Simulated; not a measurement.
Entries from a set of simulations; values are calculated unless marked as measured.

```json
{"subject": "The 2H-MoS2 monolayer under a gate", "lattice_ang": [[3.154, -0.0, 0.0], [-1.577, 2.7314, 0.0], [0.0, 0.0, 36.4349]], "atoms": [["S", 0.3333, 0.6667, 0.457], ["Mo", 1.0, 1.0, 0.5], ["S", 0.3333, 0.6667, 0.543]], "method": "plane-wave DFT, PBE-D3(BJ), built-in PAW (and 1 further level or step)", "program": "unnamed code", "settings_of_one_run": "cutoff 420 eV, 54×54×1 k-mesh, Fermi-Dirac occupations, smearing width 0.02585 eV, 1 layers, stack 2H-MoS2 monolayer, gates one, above, added electrons 0, distance from the layer to a gate 4.5 Å", "cost": "10 runs, 8.1 min in all on 4 threads of Arm Neoverse V2, shared host (the runs of this entry)", "notes": "The program’s warnings: xc potential rough in thin density. Spin-orbit coupling is left out, which matters for the bands of elements this heavy.", "results": {"gap_with_uncharged_gates": "1.78 eV", "gate_voltage_at_6x1e13_holes_per_cm2": "-4.80 V", "fermi_level_shift_at_6x1e13_holes_per_cm2": "-0.93 eV", "gate_voltage_at_6x1e13_electrons_per_cm2": "+4.76 V", "fermi_level_shift_at_6x1e13_electrons_per_cm2": "+0.97 eV", "total_capacitance_near_4x1e13_holes_per_cm2": "2.46 µF/cm²", "mean_quantum_capacitance_near_4x1e13_electrons_per_cm2": "147 µF/cm²"}}
```

[Logs are printed without paths, hosts, clocks, repeated set-up lines and the standing remarks that a program may print on its own settings, such as how far it seeks lower states.]

[Hosts, paths, dates, database ids (printed as entryN), source tags and the programs' standing remarks are cut or masked in the printed files.]

[Maps of the electrostatic potential energy from the program leave out the sawtooth potential of an applied field or a dipole correction, so their vacuum need not be flat; planar profiles and work functions include it.]
